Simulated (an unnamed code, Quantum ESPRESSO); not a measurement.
# Band offsets of the InSb/MgTe(110) superlattice, 5 + 5 layers, a = 6.443 Å, part 3 of 7

Wanted: the band alignment of the InSb/MgTe(110) superlattice, 5 + 5 layers, a = 6.443 Å.

Quantum ESPRESSO 7.5; plane-wave DFT, LDA, GBRV ultrasoft pseudopotentials; cross-check by the unnamed code with PAW datasets.

So far. Step 3 (Self-consistent run of bulk InSb): The run needed 9 iterations to bring the estimated error under 1e-07 Ry. Step 4 (Bands along a path of bulk InSb): By band count these two levels touch or overlap: there is no gap, and they are no band edges.

## 7. SCF with pw.x of bulk MgTe

System of this step: MgTe, zinc blende at a = 6.443 Å. It takes space group F-43m (No. 216, cubic). Conventional cell: a = 6.443 Å, b = 6.443 Å, c = 6.443 Å, α = 90.00°, β = 90.00°, γ = 90.00°. Nearest to Mg lie 4 Te at 2.79 Å. Te has 4 Mg at 2.79 Å nearest. Farther neighbours and most contacts between anions are not listed.

b.in

```
&control
  prefix = 'b'
  outdir = './out'
  pseudo_dir = './pseudo'
  calculation = 'scf'
  tprnfor = .true.
/
&system
  ibrav = 0
  nat = 4
  ntyp = 2
  ecutwfc = 40
  ecutrho = 200
  occupations = 'smearing'
  smearing = 'fd'
  degauss = 0.002
/
&electrons
  conv_thr = 1e-07
  mixing_beta = 0.5
  electron_maxstep = 120
/
ATOMIC_SPECIES
  Mg  24.3050  mg_lda_v1.4.uspp.F.UPF
  Te  127.6000  te_lda_v1.uspp.F.UPF
CELL_PARAMETERS angstrom
  6.44300000000000 0.00000000000000 0.00000000000000
  0.00000000000000 4.55588899118492 0.00000000000000
  0.00000000000000 0.00000000000000 4.55588899118492
ATOMIC_POSITIONS crystal
  Mg  0.000000000000 0.000000000000 0.000000000000
  Te  0.250000000000 0.500000000000 0.000000000000
  Mg  0.500000000000 0.500000000000 0.500000000000
  Te  0.750000000000 0.000000000000 0.500000000000
K_POINTS automatic
  6 8 8 0 0 0
```

On the command line:

```console
$ OMP_NUM_THREADS=1 mpirun -n 4 pw.x -nk 4 -in b.in > b.out
```

What it wrote:

```text
[banner, memory and clock lines left out]
Program PWSCF v.7.5 starts

          URL

     Found identity + ( -0.5000 -0.5000 -0.5000) symmetry
     This is a supercell, fractional translations are disabled
     Message from routine setup:
     using ibrav=0 with symmetry is DISCOURAGED, use correct ibrav instead

     G-vector sticks info

     bravais-lattice index     =            0
     lattice parameter (alat)  =      12.1755  a.u.
     unit-cell volume          =     902.4663 (a.u.)^3
     number of atoms/cell      =            4
     number of atomic types    =            2
     number of electrons       =        32.00
     number of Kohn-Sham states=           20
     kinetic-energy cutoff     =      40.0000  Ry
     charge density cutoff     =     200.0000  Ry
     scf convergence threshold =      1.0E-07
     mixing beta               =       0.5000
     number of iterations used =            8  plain     mixing
     Exchange-correlation= SLA  PZ   NOGX NOGC
                           (   1   1   0   0   0   0   0)

     celldm(1)=  12.175505  celldm(2)=   0.000000  celldm(3)=   0.000000
     celldm(4)=   0.000000  celldm(5)=   0.000000  celldm(6)=   0.000000

     crystal axes: (cart. coord. in units of alat)
               a(1) = (   1.000000   0.000000   0.000000 )
               a(2) = (   0.000000   0.707107   0.000000 )
               a(3) = (   0.000000   0.000000   0.707107 )

     reciprocal axes: (cart. coord. in units 2 pi/alat)
               b(1) = (  1.000000  0.000000  0.000000 )
               b(2) = (  0.000000  1.414214  0.000000 )
               b(3) = (  0.000000  0.000000  1.414214 )

     PseudoPot. # 1 for Mg read from file:
     ./pseudo/mg_lda_v1.4.uspp.F.UPF
     Pseudo is Ultrasoft, Zval = 10.0
     Generated by new atomic code, or converted to UPF format
     Using radial grid of  821 points,  7 beta functions with:
                l(1) =   0
                l(2) =   0
                l(3) =   0
                l(4) =   1
                l(5) =   1
                l(6) =   2
                l(7) =   2
     Q(r) pseudized with  8 coefficients,  rinner =    1.200   1.200   1.200
                                                       1.200   1.200

     PseudoPot. # 2 for Te read from file:
     ./pseudo/te_lda_v1.uspp.F.UPF
     Pseudo is Ultrasoft + core correction, Zval =  6.0
     Generated by new atomic code, or converted to UPF format
     Using radial grid of  891 points,  5 beta functions with:
                l(1) =   0
                l(2) =   0
                l(3) =   1
                l(4) =   1
                l(5) =   2
     Q(r) pseudized with  6 coefficients,  rinner =    1.800   1.800   1.800
                                                       1.800   1.800

     atomic species   valence    mass     pseudopotential
     Mg               10.00    24.30500     Mg( 1.00)
     Te                6.00   127.60000     Te( 1.00)

      8 Sym. Ops. (no inversion) found

   Cartesian axes

     site n.     atom                  positions (alat units)
         1        Mg     tau(   1) = (   0.0000000   0.0000000   0.0000000  )
         2        Te     tau(   2) = (   0.2500000   0.3535534   0.0000000  )
         3        Mg     tau(   3) = (   0.5000000   0.3535534   0.3535534  )
         4        Te     tau(   4) = (   0.7500000   0.0000000   0.3535534  )

     number of k points=    60  Fermi-Dirac smearing, width (Ry)=  0.0020
                       cart. coord. in units 2pi/alat
        k(    1) = (   0.0000000   0.0000000   0.0000000), wk =   0.0052083
        k(    2) = (   0.0000000   0.0000000   0.1767767), wk =   0.0208333
        k(    3) = (   0.0000000   0.0000000   0.3535534), wk =   0.0208333
        k(    4) = (   0.0000000   0.0000000   0.5303301), wk =   0.0208333
        k(    5) = (   0.0000000   0.0000000  -0.7071068), wk =   0.0104167
        k(    6) = (   0.0000000   0.1767767   0.1767767), wk =   0.0208333
        k(    7) = (   0.0000000   0.1767767   0.3535534), wk =   0.0416667
        k(    8) = (   0.0000000   0.1767767   0.5303301), wk =   0.0416667
        k(    9) = (   0.0000000   0.1767767  -0.7071068), wk =   0.0208333
        k(   10) = (   0.0000000   0.3535534   0.3535534), wk =   0.0208333
        k(   11) = (   0.0000000   0.3535534   0.5303301), wk =   0.0416667
        k(   12) = (   0.0000000   0.3535534  -0.7071068), wk =   0.0208333
        k(   13) = (   0.0000000   0.5303301   0.5303301), wk =   0.0208333
        k(   14) = (   0.0000000   0.5303301  -0.7071068), wk =   0.0208333
        k(   15) = (   0.0000000  -0.7071068  -0.7071068), wk =   0.0052083
        k(   16) = (   0.1666667   0.0000000   0.0000000), wk =   0.0104167
        k(   17) = (   0.1666667   0.0000000   0.1767767), wk =   0.0416667
        k(   18) = (   0.1666667   0.0000000   0.3535534), wk =   0.0416667
        k(   19) = (   0.1666667   0.0000000   0.5303301), wk =   0.0416667
        k(   20) = (   0.1666667   0.0000000  -0.7071068), wk =   0.0208333
        k(   21) = (   0.1666667   0.1767767   0.1767767), wk =   0.0416667
        k(   22) = (   0.1666667   0.1767767   0.3535534), wk =   0.0833333
        k(   23) = (   0.1666667   0.1767767   0.5303301), wk =   0.0833333
        k(   24) = (   0.1666667   0.1767767  -0.7071068), wk =   0.0416667
        k(   25) = (   0.1666667   0.3535534   0.3535534), wk =   0.0416667
        k(   26) = (   0.1666667   0.3535534   0.5303301), wk =   0.0833333
        k(   27) = (   0.1666667   0.3535534  -0.7071068), wk =   0.0416667
        k(   28) = (   0.1666667   0.5303301   0.5303301), wk =   0.0416667
        k(   29) = (   0.1666667   0.5303301  -0.7071068), wk =   0.0416667
        k(   30) = (   0.1666667  -0.7071068  -0.7071068), wk =   0.0104167
        k(   31) = (   0.3333333   0.0000000   0.0000000), wk =   0.0104167
        k(   32) = (   0.3333333   0.0000000   0.1767767), wk =   0.0416667
        k(   33) = (   0.3333333   0.0000000   0.3535534), wk =   0.0416667
        k(   34) = (   0.3333333   0.0000000   0.5303301), wk =   0.0416667
        k(   35) = (   0.3333333   0.0000000  -0.7071068), wk =   0.0208333
        k(   36) = (   0.3333333   0.1767767   0.1767767), wk =   0.0416667
        k(   37) = (   0.3333333   0.1767767   0.3535534), wk =   0.0833333
        k(   38) = (   0.3333333   0.1767767   0.5303301), wk =   0.0833333
        k(   39) = (   0.3333333   0.1767767  -0.7071068), wk =   0.0416667
        k(   40) = (   0.3333333   0.3535534   0.3535534), wk =   0.0416667
        k(   41) = (   0.3333333   0.3535534   0.5303301), wk =   0.0833333
[...]
k = 0.3333 0.0000 0.5303 (  3852 PWs)   bands (ev):

   -71.6772 -71.6771 -39.1098 -39.1097 -39.1095 -39.1095 -39.1094 -39.1094
    -7.1600  -6.9936  -0.4653  -0.1913   1.6363   2.0816   2.2800   2.3333
     5.8606   6.3745   7.6826   8.2268

          k = 0.3333 0.0000-0.7071 (  3854 PWs)   bands (ev):

   -71.6772 -71.6771 -39.1098 -39.1098 -39.1095 -39.1094 -39.1094 -39.1094
    -7.0428  -7.0428  -0.4985  -0.4985   1.9791   1.9791   2.2446   2.2446
     6.0420   6.0420   7.9168   7.9168

          k = 0.3333 0.1768 0.1768 (  3866 PWs)   bands (ev):

   -71.6772 -71.6771 -39.1097 -39.1096 -39.1095 -39.1094 -39.1094 -39.1094
    -7.3744  -7.0279   0.0225   0.9165   1.3717   1.7837   2.0092   2.5210
     6.5204   6.5587   7.0685   7.6530

          k = 0.3333 0.1768 0.3536 (  3857 PWs)   bands (ev):

   -71.6772 -71.6771 -39.1098 -39.1096 -39.1095 -39.1095 -39.1094 -39.1094
    -7.2644  -6.9883  -0.1438   0.3931   1.1976   1.8889   1.9137   2.4516
     6.4618   6.8940   7.5834   8.0612

          k = 0.3333 0.1768 0.5303 (  3855 PWs)   bands (ev):

   -71.6772 -71.6771 -39.1098 -39.1097 -39.1095 -39.1095 -39.1094 -39.1094
    -7.1258  -6.9697  -0.3951  -0.1485   1.3729   1.9601   2.0149   2.2044
     6.2839   6.6867   7.4948   7.8444

          k = 0.3333 0.1768-0.7071 (  3866 PWs)   bands (ev):

   -71.6772 -71.6771 -39.1098 -39.1098 -39.1095 -39.1094 -39.1094 -39.1094
    -7.0139  -7.0139  -0.4356  -0.4356   1.7338   1.7338   2.0842   2.0842
     6.3415   6.3415   7.6848   7.6849

          k = 0.3333 0.3536 0.3536 (  3852 PWs)   bands (ev):

   -71.6772 -71.6771 -39.1097 -39.1097 -39.1096 -39.1095 -39.1094 -39.1094
    -7.1625  -6.9428  -0.0838   0.2570   0.7955   1.4685   1.9189   2.2585
     6.8254   7.1177   7.5198   8.1598

          k = 0.3333 0.3536 0.5303 (  3858 PWs)   bands (ev):

   -71.6772 -71.6771 -39.1098 -39.1097 -39.1096 -39.1095 -39.1094 -39.1094
    -7.0370  -6.9130  -0.2191  -0.0725   0.8332   1.3601   1.9225   1.9595
     6.4004   6.7883   7.6150   8.3130

          k = 0.3333 0.3536-0.7071 (  3850 PWs)   bands (ev):

   -71.6772 -71.6771 -39.1098 -39.1098 -39.1096 -39.1095 -39.1095 -39.1094
    -6.9416  -6.9416  -0.2823  -0.2823   1.1603   1.1603   1.8640   1.8640
     6.3917   6.3917   7.9494   7.9495

          k = 0.3333 0.5303 0.5303 (  3841 PWs)   bands (ev):

   -71.6772 -71.6771 -39.1098 -39.1098 -39.1096 -39.1095 -39.1095 -39.1094
    -6.9334  -6.8635  -0.1286  -0.1076   0.6102   1.0682   1.6170   1.7471
     6.1760   6.7465   7.4092   8.2115

          k = 0.3333 0.5303-0.7071 (  3840 PWs)   bands (ev):

   -71.6772 -71.6771 -39.1098 -39.1098 -39.1096 -39.1095 -39.1095 -39.1095
    -6.8654  -6.8654  -0.1810  -0.1809   0.8684   0.8684   1.5310   1.5310
     6.3553   6.3553   7.6425   7.6426

          k = 0.3333-0.7071-0.7071 (  3828 PWs)   bands (ev):

   -71.6772 -71.6771 -39.1098 -39.1098 -39.1096 -39.1096 -39.1096 -39.1095
    -6.8326  -6.8326  -0.1949  -0.1948   0.9601   0.9601   1.2524   1.2524
     6.4456   6.4456   7.2864   7.2864

          k =-0.5000 0.0000 0.0000 (  3848 PWs)   bands (ev):

   -71.6772 -71.6771 -39.1096 -39.1095 -39.1095 -39.1095 -39.1094 -39.1094
    -7.2697  -7.2697   0.7110   0.7110   1.9849   1.9849   1.9849   1.9849
     6.5061   6.5061   6.7420   6.7420

          k =-0.5000 0.0000 0.1768 (  3872 PWs)   bands (ev):

   -71.6772 -71.6771 -39.1096 -39.1096 -39.1095 -39.1094 -39.1094 -39.1094
    -7.2383  -7.2382   0.5067   0.5067   1.9528   1.9529   2.0207   2.0207
     6.5846   6.5846   7.1550   7.1550

          k =-0.5000 0.0000 0.3536 (  3844 PWs)   bands (ev):

   -71.6772 -71.6771 -39.1097 -39.1097 -39.1095 -39.1094 -39.1094 -39.1094
    -7.1593  -7.1593   0.0158   0.0158   2.0143   2.0143   2.1113   2.1113
     6.3717   6.3717   7.8167   7.8167

          k =-0.5000 0.0000 0.5303 (  3852 PWs)   bands (ev):

   -71.6772 -71.6771 -39.1098 -39.1098 -39.1095 -39.1094 -39.1094 -39.1094
    -7.0755  -7.0755  -0.4348  -0.4347   2.1680   2.1680   2.2087   2.2087
     5.9409   5.9409   7.9647   7.9648

          k =-0.5000 0.0000-0.7071 (  3832 PWs)   bands (ev):

   -71.6772 -71.6771 -39.1099 -39.1098 -39.1095 -39.1094 -39.1094 -39.1094
    -7.0392  -7.0392  -0.6095  -0.6095   2.2513   2.2513   2.2514   2.2514
     5.7302   5.7302   8.0923   8.0924

          k =-0.5000 0.1768 0.1768 (  3852 PWs)   bands (ev):

   -71.6772 -71.6771 -39.1097 -39.1096 -39.1095 -39.1094 -39.1094 -39.1094
    -7.2071  -7.2071   0.4061   0.4061   1.6618   1.6619   2.1919   2.1919
     7.0356   7.0356   7.1585   7.1585

          k =-0.5000 0.1768 0.3536 (  3854 PWs)   bands (ev):

   -71.6772 -71.6771 -39.1097 -39.1097 -39.1095 -39.1094 -39.1094 -39.1094
    -7.1291  -7.1291   0.0427   0.0428   1.5534   1.5534   2.2668   2.2668
     6.7592   6.7592   7.7592   7.7592

          k =-0.5000 0.1768 0.5303 (  3860 PWs)   bands (ev):

   -71.6772 -71.6771 -39.1098 -39.1098 -39.1095 -39.1094 -39.1094 -39.1094
    -7.0463  -7.0463  -0.3684  -0.3684   1.7092   1.7092   2.2379   2.2379
     6.3468   6.3468   7.8192   7.8192

          k =-0.5000 0.1768-0.7071 (  3864 PWs)   bands (ev):

   -71.6772 -71.6771 -39.1098 -39.1098 -39.1095 -39.1094 -39.1094 -39.1094
    -7.0106  -7.0105  -0.5357  -0.5357   1.8574   1.8574   2.1599   2.1599
     6.1873   6.1873   7.7323   7.7324

          k =-0.5000 0.3536 0.3536 (  3846 PWs)   bands (ev):

   -71.6772 -71.6771 -39.1097 -39.1097 -39.1096 -39.1095 -39.1094 -39.1094
    -7.0534  -7.0534   0.0209   0.0209   1.0832   1.0832   2.2246   2.2246
     6.8676   6.8677   8.2823   8.2824

          k =-0.5000 0.3536 0.5303 (  3866 PWs)   bands (ev):

   -71.6772 -71.6771 -39.1098 -39.1098 -39.1096 -39.1095 -39.1094 -39.1094
    -6.9734  -6.9734  -0.2018  -0.2018   1.0581   1.0581   2.0339   2.0340
     6.7872   6.7872   7.8120   7.8121

          k =-0.5000 0.3536-0.7071 (  3836 PWs)   bands (ev):

   -71.6772 -71.6771 -39.1098 -39.1098 -39.1096 -39.1095 -39.1095 -39.1094
    -6.9389  -6.9389  -0.3361  -0.3360   1.1735   1.1735   1.8845   1.8845
     6.8846   6.8846   7.4131   7.4132

          k =-0.5000 0.5303 0.5303 (  3832 PWs)   bands (ev):

   -71.6772 -71.6771 -39.1098 -39.1098 -39.1096 -39.1096 -39.1095 -39.1094
    -6.8966  -6.8966  -0.0912  -0.0912   0.7173   0.7173   1.6968   1.6968
     6.9141   6.9141   8.0718   8.0720

          k =-0.5000 0.5303-0.7071 (  3840 PWs)   bands (ev):

   -71.6772 -71.6771 -39.1098 -39.1098 -39.1096 -39.1096 -39.1095 -39.1095
    -6.8635  -6.8635  -0.1204  -0.1203   0.7500   0.7500   1.4763   1.4763
     7.0523   7.0523   7.8512   7.8512

          k =-0.5000-0.7071-0.7071 (  3824 PWs)   bands (ev):

   -71.6772 -71.6771 -39.1098 -39.1098 -39.1096 -39.1096 -39.1096 -39.1095
    -6.8310  -6.8310  -0.0690  -0.0690   0.7541   0.7541   1.1874   1.1874
     7.1167   7.1167   8.2331   8.2331

     the Fermi energy is     3.7118 ev

!    total energy              =    -303.45295130 Ry
     estimated scf accuracy    <       0.00000001 Ry
     smearing contrib. (-TS)   =       0.00000000 Ry
     internal energy E=F+TS    =    -303.45295130 Ry

     The total energy is F=E-TS. E is the sum of the following terms:
     one-electron contribution =    -244.54378921 Ry
     hartree contribution      =     121.06161557 Ry
     xc contribution           =     -61.73772964 Ry
     ewald contribution        =    -118.23304803 Ry

     convergence has been achieved in   7 iterations

     Forces acting on atoms (cartesian axes, Ry/au):

     atom    1 type  1   force =     0.00000000    0.00000000    0.00000000
     atom    2 type  2   force =    -0.00000069    0.00000000    0.00000000
     atom    3 type  1   force =     0.00000000    0.00000000    0.00000000
     atom    4 type  2   force =     0.00000069    0.00000000    0.00000000

     Total force =     0.000001     Total SCF correction =     0.000026
     SCF correction compared to forces is large: reduce conv_thr to get better values

     XML data file, charge density, pseudopotentials, collected wavefunctions

```

Read from the output:

- free energy: -4128.6877 eV
- Fermi energy: 3.712 eV

[end of part 3 of 7]

[Logs are printed without paths, hosts, clocks, repeated set-up lines and the standing remarks that a program may print on its own settings, such as how far it seeks lower states.]

[Hosts, paths, dates, database ids (printed as entryN), source tags and the programs' standing remarks are cut or masked in the printed files.]

[Maps of the electrostatic potential energy from the unnamed code leave out the sawtooth potential of an applied field or a dipole correction, so their vacuum need not be flat; planar profiles and work functions include it.]
